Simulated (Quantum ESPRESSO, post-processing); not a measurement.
# 2H-WTe2, 2 layers, AA' stacking, stepped through the field along the normal, part 4 of 4

Wanted: a table for 2H-WTe2, 2 layers, AA' stacking against the field along the normal, and what can be fitted to it.

Quantum ESPRESSO 7.5; plane-wave DFT, PBE, GBRV ultrasoft pseudopotentials.

So far. Step 2 (Relaxing cell and ions of the reference):  The last row is no step: it is a fresh SCF in the final cell with a new plane-wave basis, +2 meV from the row before. Step 5 (Band structure, 0 V/Å): Along this path the valence top lies at K and the conduction bottom between K and Γ. The valence levels at K and Γ lie only 0.03 eV apart, so strain, functional or spin-orbit coupling can change their order; in real monolayers of this family spin-orbit coupling lifts K.

## (7) Ground state, 0.4 V/Å

m9.scf.in reads:

```
&control
  prefix = 'm9.scf'
  outdir = './out'
  pseudo_dir = './pseudo'
  calculation = 'scf'
  tprnfor = .true.
  tefield = .true.
  dipfield = .true.
/
&system
  ibrav = 0
  nat = 6
  ntyp = 2
  ecutwfc = 40
  ecutrho = 200
  occupations = 'smearing'
  smearing = 'fd'
  degauss = 0.002
  edir = 3
  emaxpos = 0.97
  eopreg = 0.04
  eamp = 0.00777876
  nbnd = 32
/
&electrons
  conv_thr = 1e-09
  mixing_beta = 0.4
  electron_maxstep = 120
  mixing_mode = 'plain'
  startingpot = 'file'
/
ATOMIC_SPECIES
  Te  127.6000  te_pbe_v1.uspp.F.UPF
  W   183.8400  w_pbe_v1.2.uspp.F.UPF
CELL_PARAMETERS angstrom
  3.52058642800000 0.00000000000000 0.00000000000000
  -1.76029321400000 3.04891728300000 0.00000000000000
  0.00000000000000 0.00000000000000 28.16726368800000
ATOMIC_POSITIONS crystal
  Te  0.333333333300 0.666666666700 0.312494914800
  W   0.000000000000 0.000000000000 0.377381472800
  Te  0.333333333300 0.666666666700 0.442336815000
  Te  0.000000000000 0.000000000000 0.557663185000
  W   0.333333333300 0.666666666700 0.622618527200
  Te  0.000000000000 0.000000000000 0.687505085200
K_POINTS automatic
  12 12 1 0 0 0
```

The run is started by

```sh
$ cp -r out/m0.scf.save out/m9.scf.save
$ OMP_NUM_THREADS=1 mpirun -n 4 pw.x -nk 4 -in m9.scf.in > m9.scf.out
```

The log of the run:

```text
[banner, memory and clock lines left out]
Program PWSCF v.7.5 starts
[...]
number of electrons       =        52.00
     number of Kohn-Sham states=           32
     kinetic-energy cutoff     =      40.0000  Ry
     charge density cutoff     =     200.0000  Ry
[...]
number of k points=    74  Fermi-Dirac smearing, width (Ry)=  0.0020
[...]
Dense  grid:    97133 G-vectors     FFT dimensions: (  30,  30, 240)
[...]
The initial density is read from file :
[...]
negative rho (up, down):  1.251E-01 0.000E+00
[...]
Starting wfcs are   42 randomized atomic wfcs
[...]
negative rho (up, down):  1.248E-01 0.000E+00
[...]
estimated scf accuracy    <      24.87394973 Ry
[...]
negative rho (up, down):  1.231E-01 0.000E+00
[...]
estimated scf accuracy    <    4623.32488607 Ry
[...]
negative rho (up, down):  1.244E-01 0.000E+00
[...]
estimated scf accuracy    <     643.49874785 Ry
[...]
negative rho (up, down):  1.250E-01 0.000E+00
[...]
estimated scf accuracy    <      52.22139286 Ry
[...]
negative rho (up, down):  1.251E-01 0.000E+00
[...]
estimated scf accuracy    <       0.51253900 Ry
[...]
negative rho (up, down):  1.251E-01 0.000E+00
[...]
estimated scf accuracy    <       0.11272567 Ry
[...]
negative rho (up, down):  1.248E-01 0.000E+00
[...]
estimated scf accuracy    <       0.07175956 Ry
[...]
negative rho (up, down):  1.245E-01 0.000E+00
[...]
estimated scf accuracy    <       0.08405222 Ry
[...]
negative rho (up, down):  1.241E-01 0.000E+00
[...]
estimated scf accuracy    <       0.09784597 Ry
[...]
negative rho (up, down):  1.238E-01 0.000E+00
[...]
estimated scf accuracy    <       0.17099816 Ry
[...]
negative rho (up, down):  1.240E-01 0.000E+00
[...]
estimated scf accuracy    <       0.30977302 Ry
[...]
negative rho (up, down):  1.243E-01 0.000E+00
[...]
estimated scf accuracy    <       0.05288115 Ry
[...]
negative rho (up, down):  1.245E-01 0.000E+00
[...]
estimated scf accuracy    <       0.03168749 Ry
[...]
negative rho (up, down):  1.247E-01 0.000E+00
[...]
estimated scf accuracy    <       0.02155201 Ry
[...]
negative rho (up, down):  1.249E-01 0.000E+00
[...]
estimated scf accuracy    <       0.01718180 Ry
[...]
negative rho (up, down):  1.250E-01 0.000E+00
[...]
estimated scf accuracy    <       0.01024163 Ry
[...]
negative rho (up, down):  1.253E-01 0.000E+00
[...]
estimated scf accuracy    <       0.00709321 Ry
[...]
negative rho (up, down):  1.251E-01 0.000E+00
[...]
estimated scf accuracy    <       0.00041127 Ry
[...]
negative rho (up, down):  1.251E-01 0.000E+00
[...]
estimated scf accuracy    <       0.00002791 Ry
[...]
negative rho (up, down):  1.251E-01 0.000E+00
[...]
estimated scf accuracy    <       0.00000375 Ry
[...]
negative rho (up, down):  1.251E-01 0.000E+00
[...]
estimated scf accuracy    <       0.00000071 Ry
[...]
negative rho (up, down):  1.251E-01 0.000E+00
[...]
estimated scf accuracy    <       0.00000035 Ry
[...]
negative rho (up, down):  1.251E-01 0.000E+00
[...]
estimated scf accuracy    <       0.00000007 Ry
[...]
negative rho (up, down):  1.251E-01 0.000E+00
[...]
estimated scf accuracy    <          8.9E-09 Ry
[...]
negative rho (up, down):  1.251E-01 0.000E+00
[...]
estimated scf accuracy    <          4.8E-09 Ry
[...]
negative rho (up, down):  1.251E-01 0.000E+00
[...]
Computed dipole along edir(3) :
        Dipole                0.5684 Ry au,          1.4448 Debye
        Dipole field          0.0035 Ry au,
        E field amplitude [Ha a.u.]:  7.7788E-03
        Potential amp.        0.4372 Ry
        Total length         51.0993 bohr
[...]
the Fermi energy is     3.4727 ev
!    total energy              =    -424.28341668 Ry
     estimated scf accuracy    <          4.1E-10 Ry
     smearing contrib. (-TS)   =      -0.00000000 Ry
     internal energy E=F+TS    =    -424.28341668 Ry
[...]
one-electron contribution =   -2480.14511010 Ry
     hartree contribution      =    1245.43084982 Ry
     xc contribution           =    -140.40689946 Ry
     ewald contribution        =     950.84459647 Ry
     electric field correction =      -0.00685340 Ry
     convergence has been achieved in  26 iterations
     negative rho (up, down):  1.251E-01 0.000E+00
[...]
Total force =     0.009665     Total SCF correction =     0.000098
[...]
```

Wall time 6.4 min (4 MPI ranks of Arm Neoverse V1, shared host); peak memory 1.2 GiB; 26 min of CPU time.

Numbers from this step:

```
free energy                          : -5772.6700 eV
Fermi energy                         : 3.473 eV
dipole along the normal              : 0.3008 e·Å
valence top, on the run's zero       : 3.040 eV
conduction bottom, on the run's zero : 3.967 eV
gap by band count                    : 0.9271 eV
```

## (8) Ground state, -0.4 V/Å

m10.scf.in is the input of step 7 with these lines changed:

```diff
@@ -1,3 +1,3 @@
 &control
-  prefix = 'm9.scf'
+  prefix = 'm10.scf'
   outdir = './out'
@@ -21,3 +21,3 @@
   eopreg = 0.04
-  eamp = 0.00777876
+  eamp = -0.00777876
   nbnd = 32
```

The run is started by

```sh
$ cp -r out/m0.scf.save out/m10.scf.save
$ OMP_NUM_THREADS=1 mpirun -n 4 pw.x -nk 4 -in m10.scf.in > m10.scf.out
```

The log of the run:

```text
[banner, memory and clock lines left out]
Program PWSCF v.7.5 starts
[...]
number of electrons       =        52.00
     number of Kohn-Sham states=           32
     kinetic-energy cutoff     =      40.0000  Ry
     charge density cutoff     =     200.0000  Ry
[...]
number of k points=    74  Fermi-Dirac smearing, width (Ry)=  0.0020
[...]
Dense  grid:    97133 G-vectors     FFT dimensions: (  30,  30, 240)
[...]
The initial density is read from file :
[...]
negative rho (up, down):  1.251E-01 0.000E+00
[...]
Starting wfcs are   42 randomized atomic wfcs
[...]
negative rho (up, down):  1.249E-01 0.000E+00
[...]
estimated scf accuracy    <      24.41815059 Ry
[...]
negative rho (up, down):  1.232E-01 0.000E+00
[...]
estimated scf accuracy    <    4690.35094693 Ry
[...]
negative rho (up, down):  1.244E-01 0.000E+00
[...]
estimated scf accuracy    <     670.82294108 Ry
[...]
negative rho (up, down):  1.250E-01 0.000E+00
[...]
estimated scf accuracy    <      54.31616432 Ry
[...]
negative rho (up, down):  1.251E-01 0.000E+00
[...]
estimated scf accuracy    <       0.55191938 Ry
[...]
negative rho (up, down):  1.252E-01 0.000E+00
[...]
estimated scf accuracy    <       0.08576661 Ry
[...]
negative rho (up, down):  1.247E-01 0.000E+00
[...]
estimated scf accuracy    <       0.06198024 Ry
[...]
negative rho (up, down):  1.244E-01 0.000E+00
[...]
estimated scf accuracy    <       0.07088508 Ry
[...]
negative rho (up, down):  1.241E-01 0.000E+00
[...]
estimated scf accuracy    <       0.08225891 Ry
[...]
negative rho (up, down):  1.237E-01 0.000E+00
[...]
estimated scf accuracy    <       0.14609691 Ry
[...]
negative rho (up, down):  1.241E-01 0.000E+00
[...]
estimated scf accuracy    <       0.22009553 Ry
[...]
negative rho (up, down):  1.243E-01 0.000E+00
[...]
estimated scf accuracy    <       0.04529841 Ry
[...]
negative rho (up, down):  1.245E-01 0.000E+00
[...]
estimated scf accuracy    <       0.02115206 Ry
[...]
negative rho (up, down):  1.247E-01 0.000E+00
[...]
estimated scf accuracy    <       0.01170341 Ry
[...]
negative rho (up, down):  1.251E-01 0.000E+00
[...]
estimated scf accuracy    <       0.00757979 Ry
[...]
negative rho (up, down):  1.251E-01 0.000E+00
[...]
estimated scf accuracy    <       0.00172196 Ry
[...]
negative rho (up, down):  1.250E-01 0.000E+00
[...]
estimated scf accuracy    <       0.00024405 Ry
[...]
negative rho (up, down):  1.251E-01 0.000E+00
[...]
estimated scf accuracy    <       0.00006045 Ry
[...]
negative rho (up, down):  1.251E-01 0.000E+00
[...]
estimated scf accuracy    <       0.00002197 Ry
[...]
negative rho (up, down):  1.251E-01 0.000E+00
[...]
estimated scf accuracy    <       0.00000120 Ry
[...]
negative rho (up, down):  1.251E-01 0.000E+00
[...]
estimated scf accuracy    <       0.00000008 Ry
[...]
negative rho (up, down):  1.251E-01 0.000E+00
[...]
estimated scf accuracy    <       0.00000002 Ry
[...]
negative rho (up, down):  1.251E-01 0.000E+00
[...]
estimated scf accuracy    <          3.7E-09 Ry
[...]
negative rho (up, down):  1.251E-01 0.000E+00
[...]
Computed dipole along edir(3) :
        Dipole               -0.5683 Ry au,         -1.4446 Debye
        Dipole field         -0.0035 Ry au,
        E field amplitude [Ha a.u.]: -7.7788E-03
        Potential amp.       -0.4372 Ry
        Total length         51.0993 bohr
[...]
the Fermi energy is     3.3490 ev
!    total energy              =    -424.28341655 Ry
     estimated scf accuracy    <          3.5E-10 Ry
     smearing contrib. (-TS)   =      -0.00000000 Ry
     internal energy E=F+TS    =    -424.28341655 Ry
[...]
one-electron contribution =   -2480.14480456 Ry
     hartree contribution      =    1245.43053723 Ry
     xc contribution           =    -140.40689307 Ry
     ewald contribution        =     950.84459647 Ry
     electric field correction =      -0.00685261 Ry
     convergence has been achieved in  24 iterations
     negative rho (up, down):  1.251E-01 0.000E+00
[...]
Total force =     0.009664     Total SCF correction =     0.000073
[...]
```

Wall time 6 min (4 MPI ranks); peak memory 1.3 GiB.

Read from the output:

```
Fermi energy                         : 3.349 eV
dipole along the normal              : -0.3008 e·Å
valence top, on the run's zero       : 2.916 eV
conduction bottom, on the run's zero : 3.843 eV
```

## (9) The series side by side

The series in one table, energies over the lowest:

| the field along the normal | dipole (e Å) | gap along the path (eV) | upper vacuum line at the top atoms, over the zero (eV) | lower vacuum line at the bottom atoms, over the zero (eV) | energy (eV) |
| --- | --- | --- | --- | --- | --- |
| -0.4 V/Å | -0.3008 | 0.8578 | 4.921 | 4.078 | 0.0000 |
| -0.3 V/Å | -0.2254 | 0.8912 | 4.829 | 4.199 | 0.0263 |
| -0.2 V/Å | -0.1503 | 0.9187 | 4.738 | 4.317 | 0.0451 |
| -0.1 V/Å | -0.07518 | 0.9367 | 4.643 | 4.432 | 0.0564 |
| -0.05 V/Å | -0.03754 | 0.9413 | 4.592 | 4.488 | 0.0592 |
| 0 V/Å | -0 | 0.9429 | 4.541 | 4.541 | 0.0601 |
| 0.05 V/Å | 0.03756 | 0.9413 | 4.487 | 4.592 | 0.0592 |
| 0.1 V/Å | 0.07512 | 0.9364 | 4.432 | 4.642 | 0.0564 |
| 0.2 V/Å | 0.1502 | 0.9183 | 4.318 | 4.737 | 0.0451 |
| 0.3 V/Å | 0.2255 | 0.8916 | 4.198 | 4.83 | 0.0263 |
| 0.4 V/Å | 0.3008 | 0.8582 | 4.077 | 4.922 | 0.0000 |

## (10) A check by hand

4πα/A = 180.95 × 0.7514 e Å²/V / 10.734 Å² = 12.67 Å.

In linear response the energy changes by −(p₀ + p)E/2: at 0.2 V/Å, −(-0.0000 + 0.1502) × 0.2/2 = -0.0150 eV; the runs give -0.0150 eV.

## (11) Summary of results

```json
{
  "4πα/A from the weak fields": "12.67 Å",
  "gap along the path, at -0.4 V/Å and at 0.4 V/Å": "0.86, 0.86 eV",
  "upper vacuum line at the top atoms, over the zero, at -0.4 V/Å and at 0.4 V/Å": "4.92, 4.08 eV",
  "lower vacuum line at the bottom atoms, over the zero, at -0.4 V/Å and at 0.4 V/Å": "4.08, 4.92 eV"
}
```

What this shows: The series holds 11 members; 4πα/A from the weak fields: 12.67 Å (PBE, GBRV ultrasoft). The strongest fields leave the weak-field line by 0.1 % of the induced dipole. From -0.4 V/Å to 0.4 V/Å the gap along the path goes from 0.86 to 0.86 eV by way of 0.94 at 0 V/Å. From -0.4 V/Å to 0.4 V/Å the upper vacuum line at the top atoms, over the zero falls from 4.92 to 4.08 eV. From -0.4 V/Å to 0.4 V/Å the lower vacuum line at the bottom atoms, over the zero rises from 4.08 to 4.92 eV. Ions are held; semilocal gaps are too small; in strong fields empty levels can belong to the vacuum; one stacking.

[Logs are printed without paths, hosts, clocks, repeated set-up lines and the standing remarks that a program may print on its own settings, such as how far it seeks lower states.]

[Hosts, paths, dates, database ids (printed as entryN), source tags and the programs' standing remarks are cut or masked in the printed files.]

[Maps of the electrostatic potential energy from the unnamed code leave out the sawtooth potential of an applied field or a dipole correction, so their vacuum need not be flat; planar profiles and work functions include it.]
